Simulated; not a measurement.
# The 1T-SnS2 bilayer (AA) under a gate

Wanted: Fermi level and gate voltage of the 1T-SnS2 bilayer (AA) as it is charged.

Calculated with an electronic-structure code; plane-wave DFT, PBE-D3(BJ), built-in PAW (set soft_1); PAW set soft_1, in the first sound run; inputs show where later runs differ.

### 1. Set-up

The cell holds 6 atoms: 4 S and 2 Sn. Cell: a = 3.700 Å, b = 3.700 Å, c = 44.230 Å, α = 90.0°, β = 90.0°, γ = 120.0°. Regions: layer 1: 1T-SnS2, 3 atoms (2 S and 1 Sn); layer 2: 1T-SnS2, 3 atoms (2 S and 1 Sn). Vacuum lies along c.

As a file:

```cif
data_structure
_symmetry_space_group_name_H-M 'P 1'
_symmetry_Int_Tables_number 1
_cell_length_a 3.7000
_cell_length_b 3.7000
_cell_length_c 44.2303
_cell_angle_alpha 90.000
_cell_angle_beta 90.000
_cell_angle_gamma 120.000
_cell_volume 524.39
loop_
_atom_site_label
_atom_site_type_symbol
_atom_site_fract_x
_atom_site_fract_y
_atom_site_fract_z
_atom_site_occupancy
S1 S 0.66667 0.33333 0.42505 1
Sn2 Sn 0.00000 0.00000 0.44557 1
S3 S 0.33333 0.66667 0.46609 1
S4 S 0.66667 0.33333 0.53391 1
Sn5 Sn 0.00000 0.00000 0.55443 1
S6 S 0.33333 0.66667 0.57495 1
```

### 2. Relaxing the slab

The starting cell is a guess, so the in-plane lattice and the atoms are relaxed first, with the slab cut off from its images along the normal.

The input, input.yaml:

```yaml
crystal:
  lattice:
    - [3.7, 0.0, 0.0]
    - [-1.85, 3.204293994, 0.0]
    - [0.0, 0.0, 44.2303336865]
  atoms:
    - { symbol: S, position: [0.6666666667, 0.3333333333, 0.4250476637] }
    - { symbol: Sn, position: [0.0, 0.0, 0.4455671432] }
    - { symbol: S, position: [0.3333333333, 0.6666666667, 0.4660866225] }
    - { symbol: S, position: [0.6666666667, 0.3333333333, 0.5339133775] }
    - { symbol: Sn, position: [0.0, 0.0, 0.5544328568] }
    - { symbol: S, position: [0.3333333333, 0.6666666667, 0.5749523363] }
  periodic: [true, true, false]
kpoints:
  mp_grid: { grid: [12, 12, 1] }
hamiltonian:
  xc: pbe
  dispersion: d3bj
  pseudopotentials: { kind: paw, paw: { folder: soft_1 } }
scf:
  occupations: { method: fermi_dirac, width: 0.05 }
  convergence: { dr2_threshold: 1.0e-09 }
relax:
  f_tol: 0.004
  max_steps: 90
  cell: {}
output:
  write_potential: true
  write_density: true
  volumetric_format: npy
```

The run is started by

```bash
$ dft run input.yaml --threads 4 --pin off --max-ram 16384MiB --backend cpu --events-out ev --progress --plain --runs-dir out
```

Numbers of over 12 decimals in the logs are rounded to 6 here.

The program printed:

```text
Warning: relax.cell: scf.convergence.dr2_threshold = 1e-9 eV is looser than the 2.16944839217e-10 eV advised for a relaxation that steers and ends on the stress (1e-10 eV for each atom of the cell: 6, times the square of relax.cell.stress_2d_tol = 0.05 N/m over 16.6 Å (the atoms' height at the walk's start and 5 Å past either face), 3.007e-2 GPa, over a crystal's default 0.05). What an SCF threshold leaves in a stress goes as its square root, and in the free energy as the threshold itself, and one threshold admits the most on a small cell: [figures from the program's tests cut] Set scf.convergence.dr2_threshold to 2.16944839217e-10 eV or tighter. [rest of the remark cut]
Engine: dft, x86_64-unknown-linux-gnu
Pseudopotentials: kind: paw
Pseudopotential: S, paw, valence charge 6, recommended cutoff 420 eV (normal), soft_1/S.paw
Pseudopotential: Sn, paw, valence charge 14, recommended cutoff 420 eV (normal), soft_1/Sn.paw
Functional definition: PBE
  parameter kappa = 0.804
  parameter beta = 0.066725
  exchange = pbe_x(kappa = kappa, mu = beta*pi^2/3)
  correlation = pbe_c(beta = beta)
Crystal: 6 atoms, lattice volume = 524.390 Å³
Basis set: ecut = 420 eV, 10287 PW (Γ), exchange–correlation on 50×50×600 points (8 copies of the dense FFT grid, shifted against one another)
Bands: 32, of which v1, the nominal top of the filled ones, is band 26 counted from 1 (25 counted from 0)
Symmetry: 12 space group operations
Space group: P-3m1 (ITA 164), of the structure as read, at distance tolerance 8.1e-5 Å
k-points: 19 of 144
Non-local potential: S, projectors of the file, l = 0: 2, l = 1: 2, l = 2: 1
Non-local potential: Sn, projectors of the file, l = 0: 2, l = 1: 2, l = 2: 2, l = 3: 1
PAW form: soft (Blöchl's): semilocal exchange-correlation on the pseudo side does not see the compensation charge
PAW one-centre angular grid: S, 110 points (default); XC on 64 Gauss nodes
PAW one-centre angular grid: Sn, 590 points (default); XC on 64 Gauss nodes
Initial density: superposition of atomic densities (neutral atoms: chi_scale 0, normalization atom)
Initial wavefunctions: pseudopotential atomic-orbital guess
Functional: x = pbe(κ = 0.804, μ = 0.219515), c = pbe(β = 0.066725)
SCF iter   1: F=—  HF=-15655.305880 eV  |F-HF|=—  |Δ(HF+E_count)|=         —  Δρ=2.66e-2  dr2=4.95e0  ethr=3.10e-3  ⟨swp⟩=23.7  Hψ=6363  notcnv=0
preconditioner: auto → Resta (q_TF=auto, 1.856 Å⁻¹)  ε∞=1.5  [insulator: Δε(μ)=2.085 eV  Ē_g=16.274 eV  σ=0.050 eV  W_gap=1.00  n_scr=26 (ndim 8)  ℏωp=11.7 eV  f_vac=0.759  D(μ)=0.00/eV (n_scr^D=0)  ε∞_Penn≈1.5  vacuum switching on, ρ_ref=1.9e-2 e/Å³]
SCF iter   2: F=—  HF=-15653.687253 eV  |F-HF|=—  |Δ(HF+E_count)|=    1.62e0  Δρ=9.46e-3  dr2=2.64e-1  ethr=3.10e-3  ⟨swp⟩=4.8  Hψ=1795  notcnv=0  defer=32
SCF iter   3: F=—  HF=-15653.679652 eV  |F-HF|=—  |Δ(HF+E_count)|=   7.60e-3  Δρ=3.67e-3  dr2=4.34e-2  ethr=5.07e-4  ⟨swp⟩=3.8  Hψ=1330  notcnv=0  defer=32
SCF iter   4: F=—  HF=-15653.696949 eV  |F-HF|=—  |Δ(HF+E_count)|=   1.73e-2  Δρ=1.51e-3  dr2=9.67e-2  ethr=8.34e-5  ⟨swp⟩=5.3  Hψ=1734  notcnv=0  defer=32
SCF iter   5: F=—  HF=-15653.681644 eV  |F-HF|=—  |Δ(HF+E_count)|=   1.53e-2  Δρ=2.71e-4  dr2=3.53e-4  ethr=8.34e-5  ⟨swp⟩=5.1  Hψ=1538  notcnv=0  defer=32
SCF iter   6: F=—  HF=-15653.681714 eV  |F-HF|=—  |Δ(HF+E_count)|=   6.96e-5  Δρ=9.32e-5  dr2=5.05e-5  ethr=6.79e-7  ⟨swp⟩=4.2  Hψ=1732  notcnv=0  defer=31
SCF iter   7: F=—  HF=-15653.681686 eV  |F-HF|=—  |Δ(HF+E_count)|=   2.84e-5  Δρ=3.72e-5  dr2=5.60e-6  ethr=9.71e-8  ⟨swp⟩=3.1  Hψ=1246  notcnv=0  defer=31
SCF iter   8: F=—  HF=-15653.681692 eV  |F-HF|=—  |Δ(HF+E_count)|=   6.44e-6  Δρ=9.58e-6  dr2=6.35e-7  ethr=1.08e-8  ⟨swp⟩=3.6  Hψ=1660  notcnv=0  defer=31
SCF iter   9: F=—  HF=-15653.681666 eV  |F-HF|=—  |Δ(HF+E_count)|=   2.56e-5  Δρ=2.99e-6  dr2=5.14e-8  ethr=1.22e-9  ⟨swp⟩=2.8  Hψ=1359  notcnv=0  defer=31
SCF iter  10: F=—  HF=-15653.681666 eV  |F-HF|=—  |Δ(HF+E_count)|=   1.16e-8  Δρ=7.26e-7  dr2=3.71e-9  ethr=9.89e-11  ⟨swp⟩=4.1  Hψ=1692  notcnv=0  defer=31
SCF iter  11: F=-15653.681666 eV  HF=-15653.681666 eV  |F-HF|=3.46e-11  |Δ(HF+E_count)|=  5.98e-10  Δρ=1.61e-7  dr2=1.71e-10  ethr=1.92e-12  ⟨swp⟩=14.5  Hψ=5938  notcnv=0
SCF 1 converged in 11 iterations: F = -15653.681666 eV  dr2 = 1.71e-10
  greatest PAW one-centre occupation: 0.994 electrons in one spin orbital (limit 2), on the Sn atom at site 4 (counted from 0), in its partial waves of l = 2
relax step   1: F+E_penalty+E_count = -15653.68166633 eV  Δ(F+E_penalty+E_count) = +0.000e0 eV  max|allowed force component| = 6.118e0 eV/Å  Δτ_max = 0.0000 Å  P = +49.361 N/m  Ω = 524.390 Å³  fix = [c, alpha, beta]  reactions: c +0.000 N/m  (11 SCF iters, accepted)
Crystal: 6 atoms, lattice volume = 542.841 Å³
Basis set: ecut = 420 eV, 10659 PW (Γ), exchange–correlation on 50×50×600 points (8 copies of the dense FFT grid, shifted against one another)
Initial density: handed on by an earlier stage of this run
Initial wavefunctions: those handed on with the density
iter 1 solved again at ethr=6.72e-4 eV; its pass at ethr=3.10e-3 eV (dr2=3.49e-1 eV) is discarded
SCF iter   1: F=—  HF=-15658.281776 eV  |F-HF|=—  |Δ(HF+E_count)|=         —  Δρ=6.42e-3  dr2=3.51e-1  ethr=6.72e-4  ⟨swp⟩=2.7  Hψ=5466  notcnv=0  defer=1
preconditioner: auto → Resta (q_TF=auto, 1.845 Å⁻¹)  ε∞=1.5  [insulator: Δε(μ)=1.158 eV  Ē_g=15.973 eV  σ=0.050 eV  W_gap=1.00  n_scr=24 (ndim 8)  ℏωp=11.5 eV  f_vac=0.757  D(μ)=0.00/eV (n_scr^D=0)  ε∞_Penn≈1.5  vacuum switching on, ρ_ref=1.9e-2 e/Å³]
SCF iter   2: F=—  HF=-15658.197258 eV  |F-HF|=—  |Δ(HF+E_count)|=   8.45e-2  Δρ=2.72e-3  dr2=2.28e-2  ethr=6.72e-4  ⟨swp⟩=4.8  Hψ=1318  notcnv=0  defer=1
SCF iter   3: F=—  HF=-15658.199912 eV  |F-HF|=—  |Δ(HF+E_count)|=   2.65e-3  Δρ=1.48e-3  dr2=1.31e-2  ethr=4.38e-5  ⟨swp⟩=4.0  Hψ=1531  notcnv=0  defer=7
SCF iter   4: F=—  HF=-15658.200534 eV  |F-HF|=—  |Δ(HF+E_count)|=   6.22e-4  Δρ=8.14e-4  dr2=1.15e-2  ethr=2.53e-5  ⟨swp⟩=4.6  Hψ=1303  notcnv=0  defer=8
SCF iter   5: F=—  HF=-15658.199112 eV  |F-HF|=—  |Δ(HF+E_count)|=   1.42e-3  Δρ=1.93e-4  dr2=4.39e-4  ethr=2.22e-5  ⟨swp⟩=2.7  Hψ=854  notcnv=0  defer=7
SCF iter   6: F=—  HF=-15658.199054 eV  |F-HF|=—  |Δ(HF+E_count)|=   5.83e-5  Δρ=4.69e-5  dr2=1.10e-5  ethr=8.45e-7  ⟨swp⟩=3.8  Hψ=1414  notcnv=0  defer=7
SCF iter   7: F=—  HF=-15658.199135 eV  |F-HF|=—  |Δ(HF+E_count)|=   8.11e-5  Δρ=1.11e-5  dr2=8.73e-7  ethr=2.12e-8  ⟨swp⟩=4.2  Hψ=1685  notcnv=0  defer=7
SCF iter   8: F=—  HF=-15658.199110 eV  |F-HF|=—  |Δ(HF+E_count)|=   2.48e-5  Δρ=4.09e-6  dr2=1.08e-7  ethr=1.68e-9  ⟨swp⟩=3.6  Hψ=1311  notcnv=0  defer=8
[...]
SCF 3 converged in 10 iterations: F = -15660.014282 eV  dr2 = 8.98e-10
  greatest PAW one-centre occupation: 0.993 electrons in one spin orbital (limit 2), on the Sn atom at site 4 (counted from 0), in its partial waves of l = 2
relax step   3: F+E_penalty+E_count = -15660.01428154 eV  Δ(F+E_penalty+E_count) = -1.815e0 eV  max|allowed force component| = 1.644e0 eV/Å  Δτ_max = 0.1945 Å  P = +4.973 N/m  Ω = 541.709 Å³  energy of the carried Pulay correction = -5.367e-4 eV  fix = [c, alpha, beta]  reactions: c +0.000 N/m  (10 SCF iters, accepted)
[...]
relax step   4: F+E_penalty+E_count = -15660.49543624 eV  Δ(F+E_penalty+E_count) = -4.812e-1 eV  max|allowed force component| = 3.612e-1 eV/Å  Δτ_max = 0.1922 Å  P = +0.498 N/m  Ω = 533.733 Å³  energy of the carried Pulay correction = -2.917e-4 eV  fix = [c, alpha, beta]  reactions: c +0.000 N/m  (10 SCF iters, accepted)
[...]
relax step   5: F+E_penalty+E_count = -15660.64137065 eV  Δ(F+E_penalty+E_count) = -1.459e-1 eV  max|allowed force component| = 1.775e-1 eV/Å  Δτ_max = 0.2000 Å  P = -0.751 N/m  Ω = 528.554 Å³  energy of the carried Pulay correction = -1.306e-4 eV  fix = [c, alpha, beta]  reactions: c -0.000 N/m  (10 SCF iters, accepted)
[...]
relax step   6: F+E_penalty+E_count = -15660.70221087 eV  Δ(F+E_penalty+E_count) = -6.084e-2 eV  max|allowed force component| = 1.249e-1 eV/Å  Δτ_max = 0.1946 Å  P = -0.273 N/m  Ω = 517.147 Å³  energy of the carried Pulay correction = +2.298e-4 eV  fix = [c, alpha, beta]  reactions: c -0.000 N/m  (10 SCF iters, accepted)
[...]
relax step   7: F+E_penalty+E_count = -15660.71109201 eV  Δ(F+E_penalty+E_count) = -8.881e-3 eV  max|allowed force component| = 1.617e-2 eV/Å  Δτ_max = 0.0767 Å  P = +0.026 N/m  Ω = 515.329 Å³  energy of the carried Pulay correction = +2.879e-4 eV  fix = [c, alpha, beta]  reactions: c +0.000 N/m  (9 SCF iters, accepted)
[...]
relax step   8: F+E_penalty+E_count = -15660.71161200 eV  Δ(F+E_penalty+E_count) = -5.200e-4 eV  max|allowed force component| = 5.250e-3 eV/Å  Δτ_max = 0.0214 Å  P = -0.020 N/m  Ω = 515.327 Å³  energy of the carried Pulay correction = +2.880e-4 eV  fix = [c, alpha, beta]  reactions: c -0.000 N/m  (9 SCF iters, accepted)
[...]
relax step   9: F+E_penalty+E_count = -15660.71164923 eV  Δ(F+E_penalty+E_count) = -3.723e-5 eV  max|allowed force component| = 7.808e-4 eV/Å  Δτ_max = 0.0051 Å  P = -0.003 N/m  Ω = 515.175 Å³  energy of the carried Pulay correction = +2.929e-4 eV  fix = [c, alpha, beta]  reactions: c -0.000 N/m  (9 SCF iters, accepted)
Initial wavefunctions: pseudopotential atomic-orbital guess (no wavefunctions were taken with the density)
iter 1 solved again at ethr=6.00e-7 eV; its pass at ethr=3.10e-3 eV (dr2=3.12e-4 eV) is discarded
SCF iter   1: F=—  HF=-15660.711496 eV  |F-HF|=—  |Δ(HF+E_count)|=         —  Δρ=5.95e-6  dr2=7.00e-8  ethr=6.00e-7  ⟨swp⟩=5.5  Hψ=7934  notcnv=0
eigensolver tolerance schedule: the retry pair's looser diagonalisation over-reported the residual by 4458.46 of it (diagonalisation noise at 6.33 of the residual, at the tolerance the schedule requests for it); recorded, not acted on — ethr = c·dr2/N_el stays at c = 1.0e-1
SCF iter   2: F=—  HF=-15660.711464 eV  |F-HF|=—  |Δ(HF+E_count)|=   3.19e-5  Δρ=3.80e-6  dr2=7.40e-8  ethr=1.35e-10  ⟨swp⟩=5.9  Hψ=2413  notcnv=0
SCF iter   3: F=—  HF=-15660.711464 eV  |F-HF|=—  |Δ(HF+E_count)|=   7.59e-9  Δρ=2.22e-6  dr2=5.56e-9  ethr=1.35e-10  ⟨swp⟩=2.8  Hψ=1049  notcnv=0
SCF iter   4: F=—  HF=-15660.711464 eV  |F-HF|=—  |Δ(HF+E_count)|=   1.52e-8  Δρ=9.11e-7  dr2=2.45e-8  ethr=1.07e-11  ⟨swp⟩=3.3  Hψ=1429  notcnv=0
SCF iter   5: F=—  HF=-15660.711464 eV  |F-HF|=—  |Δ(HF+E_count)|=   2.75e-9  Δρ=5.19e-7  dr2=5.44e-9  ethr=1.07e-11  ⟨swp⟩=3.5  Hψ=1191  notcnv=0
SCF iter   6: F=-15660.711464 eV  HF=-15660.711464 eV  |F-HF|=2.40e-10  |Δ(HF+E_count)|=  9.60e-10  Δρ=1.70e-7  dr2=2.09e-10  ethr=1.92e-12  ⟨swp⟩=15.8  Hψ=5852  notcnv=0
SCF 10 converged in 6 iterations: F = -15660.711464 eV  dr2 = 2.09e-10
relax step  10: F+E_penalty+E_count = -15660.71146384 eV  Δ(F+E_penalty+E_count) = +1.854e-4 eV  max|allowed force component| = 7.820e-4 eV/Å  Δτ_max = 0.0000 Å  P = -0.012 N/m  Ω = 515.175 Å³  fix = [c, alpha, beta]  reactions: c -0.000 N/m  stress off target by 1.20e-2 N/m on what of the cell is left free  SCF on the basis re-selected at this cell (its energy is not comparable with the rows above)  (6 SCF iters)
basis re-selected at this cell: Δ(F+E_penalty+E_count) = +1.854e-4 eV, ΔP = -0.009 N/m vs the last step (what re-selecting the basis moved, of the pressure what is left beyond the Pulay correction that the steps carried, after the strain that the cell walked since its last selection, with what the two solves' SCF thresholds leave and, on support functions, any second-order correction that the steps lacked; it is no m [...]
SCF converged after 6 iterations
Free energy (F): -15660.711464 eV
Harris-Foulkes:  -15660.711464 eV  (|F-HF|=2.40e-10)
Internal energy: -15660.711464 eV  (E = F + TS)
E sigma→0 (E₀):  -15660.711464 eV
Entropy (-TS):   -0.000000 eV (-0.000 meV/atom)
Fermi energy:    -5.935586 eV
--- Per-component energies (eV) ---
  E_band       = -918.643874
  E_kinetic    = 757.739114
  E_local      = -160103.932582  (includes V_loc(G=0)·N_el)
  E_nonlocal   = 428.773106
  E_hartree    = 79589.880130
  E_xc         = -604.562716
  E_vxc        = -488.036277  (∫ρ·V_xc dr)
  E_paw        = -11178.210552  (= ΣΔE_a)
  E_vpaw       = -692.950523  (= ΣTr[D̂ρ^β])
  E_aug_tail   = 0.000587  (compensation charges beyond the density's cutoff)
  E_ewald      = 75451.268671
  E_disp       = -1.667223  (pairwise vdW)
  E_smearing   = -0.000000  (= −TS)
  E_closure    = 0.000000  (closes the sum)
  Σ components = -15660.711464   (vs F -15660.711464, Δ=0.00e0)
--- Forces (eV/Å), atoms counted from 1 ---
  atom   1  S     -0.00000000     0.00000000    -0.00046267
  atom   2  Sn    -0.00000000    -0.00000000    -0.00078204
  atom   3  S      0.00000000    -0.00000000    -0.00012522
  atom   4  S      0.00000000     0.00000000     0.00012522
  atom   5  Sn     0.00000000     0.00000000     0.00078204
  atom   6  S     -0.00000000    -0.00000000     0.00046267
  max |Σ_I F_I| component: 3.70e-17 eV/Å
--- 2D stress c σ (N/m, compression-positive) ---
       -0.011968       0.000000       0.000000
        0.000000      -0.011968       0.000000
        0.000000       0.000000      -0.000000
  P = ½ c Tr σ = -0.0120 N/m
--- Band table (eV; the first three rows and the last of 19) ---
  k-point 0: bands = [... 22 lower, -6.9243, -6.9243, -6.8489, -6.8489, -4.5533, -3.9035, -2.9518, -2.9159, ... 2 higher]
  k-point 1: bands = [... 22 lower, -7.1564, -6.9647, -6.8635, -6.7740, -4.1796, -3.7817, -2.5613, -2.5128, ... 2 higher]
  k-point 2: bands = [... 22 lower, -7.6942, -6.9300, -6.8635, -6.7390, -3.9349, -3.7407, -2.1406, -1.9286, ... 2 higher]
  k-point 18: bands = [... 22 lower, -7.7349, -7.7349, -7.1491, -7.1491, -4.4178, -3.8596, -0.9856, -0.9856, ... 2 higher]
  the weakly bound empty levels are not read free of the cell's end (no_gap_told)
--- Relaxed structure (9 steps of the walk, 9 accepted, 1 SCFs on fresh bases) ---
  F+E_penalty+E_count = -15660.71146384 eV   max|allowed force component| = 7.820e-4 eV/Å   (the final SCF, on the basis selected at the relaxed cell)
  cell:  # Å, volume = 515.1748 Å³
    - [3.667346, 0.0, 0]
    - [-1.833673, 3.176015, 0]
    - [0, 0, 44.2303336865]
  atoms:
    - { symbol: S, position: [0.666667, 0.333333, 0.400778] }
    - { symbol: Sn, position: [-9.971947087615026e-18, 0, 0.434297] }
    - { symbol: S, position: [0.333333, 0.666667, 0.467761] }
    - { symbol: S, position: [0.666667, 0.333333, 0.532239] }
    - { symbol: Sn, position: [9.97194708761506e-18, 0, 0.565703] }
    - { symbol: S, position: [0.333333, 0.666667, 0.599222] }
```

The job ended after 46 s (4 threads of Intel Xeon Platinum 8375C at 2.90GHz (Ice Lake), shared host; peak memory 1 GiB).

Step by step:

```tsv
step	energy less that of the first step (eV)	largest force component (eV/Å)	volume (Å³)
1	0.0000	6.1176	524.39
2	-4.5174	3.4862	542.84
3	-6.3326	1.6441	541.71
4	-6.8138	0.3612	533.73
5	-6.9597	0.1775	528.55
6	-7.0205	0.1249	517.15
7	-7.0294	0.0162	515.33
8	-7.0299	0.0053	515.33
9	-7.0300	0.0008	515.17
10*	-7.0298	0.0008	515.17
```

Relaxation steps marked * repeat the geometry before them on a plane-wave basis chosen anew for their cell, so energy and pressure can jump there.

Forces are held to the 12 operations that the run works with; a distortion that breaks them can't arise in this run.

```tsv
cell as run	before	after	change
a (Å)	3.700	3.667	-0.9 %
b (Å)	3.700	3.667	-0.9 %
```

The atoms that moved most (Å, along periodic axes as changes of fractional coordinates times the final cell, across vacuum about the mean position):

```tsv
atom	dx	dy	dz	length
S6	0.000	0.000	1.073	1.073
S1	0.000	0.000	-1.073	1.073
Sn2	0.000	0.000	-0.498	0.498
Sn5	0.000	0.000	0.498	0.498
S4	0.000	0.000	-0.074	0.074
S3	0.000	0.000	0.074	0.074
```

Final coordinates:

```xyz
6
Lattice="3.6673 0.0000 0.0000 -1.8337 3.1760 0.0000 0.0000 0.0000 44.2303" Properties=species:S:1:pos:R:3
S     1.8337    1.0587   17.7265
Sn    0.0000    0.0000   19.2091
S     0.0000    2.1173   20.6892
S     1.8337    1.0587   23.5411
Sn    0.0000    0.0000   25.0212
S     0.0000    2.1173   26.5038
```

The lattice constant a goes from 3.700 to 3.667 Å.

(Part 1 of 3 ends here.)

[Logs are printed without paths, hosts, clocks, repeated set-up lines and the standing remarks that a program may print on its own settings, such as how far it seeks lower states.]

[Hosts, paths, dates, database ids (printed as entryN), source tags and the programs' standing remarks are cut or masked in the printed files.]

[Maps of the electrostatic potential energy from the program leave out the sawtooth potential of an applied field or a dipole correction, so their vacuum need not be flat; planar profiles and work functions include it.]
